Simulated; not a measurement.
```xyz
16
Lattice="9.450 0.000 0.000 0.000 3.150 0.000 0.000 0.000 26.217" Properties=species:S:1:pos:R:3 subject="Simulated STM of Mo(100)-(3x1)-Cu, top site" method="plane-wave DFT, LDA, built-in PAW; Tersoff-Hamann images (and 1 further level or step)" program="unnamed code" settings_of_one_run="cutoff 420 eV, 8×20×1 k-mesh, Fermi-Dirac occupations, smearing width 0.05 eV, surface Mo(100)-(3x1)-Cu, top site, biases (-0.2, -0.7, -1.5, 0.2, 0.7, 1.5) V, heights (2.5, 4) Å" cost="4 runs, 17 min in all on 4 threads of Arm Neoverse V1, shared host (the runs of this entry)" notes="The program’s warnings: k point list ram cut and xc potential rough in thin density. The in-plane cell was held at the value typed in, not relaxed. Spin-orbit coupling is left out, which matters for the bands of elements this heavy." work_function="4.23 eV" filled_states_sample_bias_minus_0p2_v_setpoint_the_mean_density_at_2p5_a="corrugation 1.5 Å, highest over Cu" filled_states_sample_bias_minus_0p2_v_setpoint_the_mean_density_at_4_a="corrugation 1.3 Å, highest over Cu" filled_states_sample_bias_minus_0p7_v_setpoint_the_mean_density_at_4_a="corrugation 1.3 Å, highest over Cu" filled_states_sample_bias_minus_1p5_v_setpoint_the_mean_density_at_4_a="corrugation 1.4 Å, highest over Cu" empty_states_sample_bias_plus_0p2_v_setpoint_the_mean_density_at_4_a="corrugation 1.3 Å, highest over Cu" empty_states_sample_bias_plus_0p7_v_setpoint_the_mean_density_at_4_a="corrugation 1.4 Å, highest over Cu" empty_states_sample_bias_plus_1p5_v_setpoint_the_mean_density_at_4_a="corrugation 1.5 Å, highest over Cu"
Mo    0.000    0.000    8.500
Mo    3.150    0.000    8.500
Mo    6.300    0.000    8.500
Mo    1.575    1.575   10.075
Mo    4.725    1.575   10.075
Mo    7.875    1.575   10.075
Mo    0.000    0.000   11.553
Mo    3.158    0.000   11.571
Mo    6.292    0.000   11.571
Mo    1.588    1.575   13.155
Mo    4.725    1.575   13.212
Mo    7.862    1.575   13.155
Mo    0.000    0.000   14.527
Mo    3.096    0.000   14.538
Mo    6.354    0.000   14.538
Cu    0.000    0.000   16.879
```

[Logs are printed without paths, hosts, clocks, repeated set-up lines and the standing remarks that a program may print on its own settings, such as how far it seeks lower states.]

[Hosts, paths, dates, database ids (printed as entryN), source tags and the programs' standing remarks are cut or masked in the printed files.]
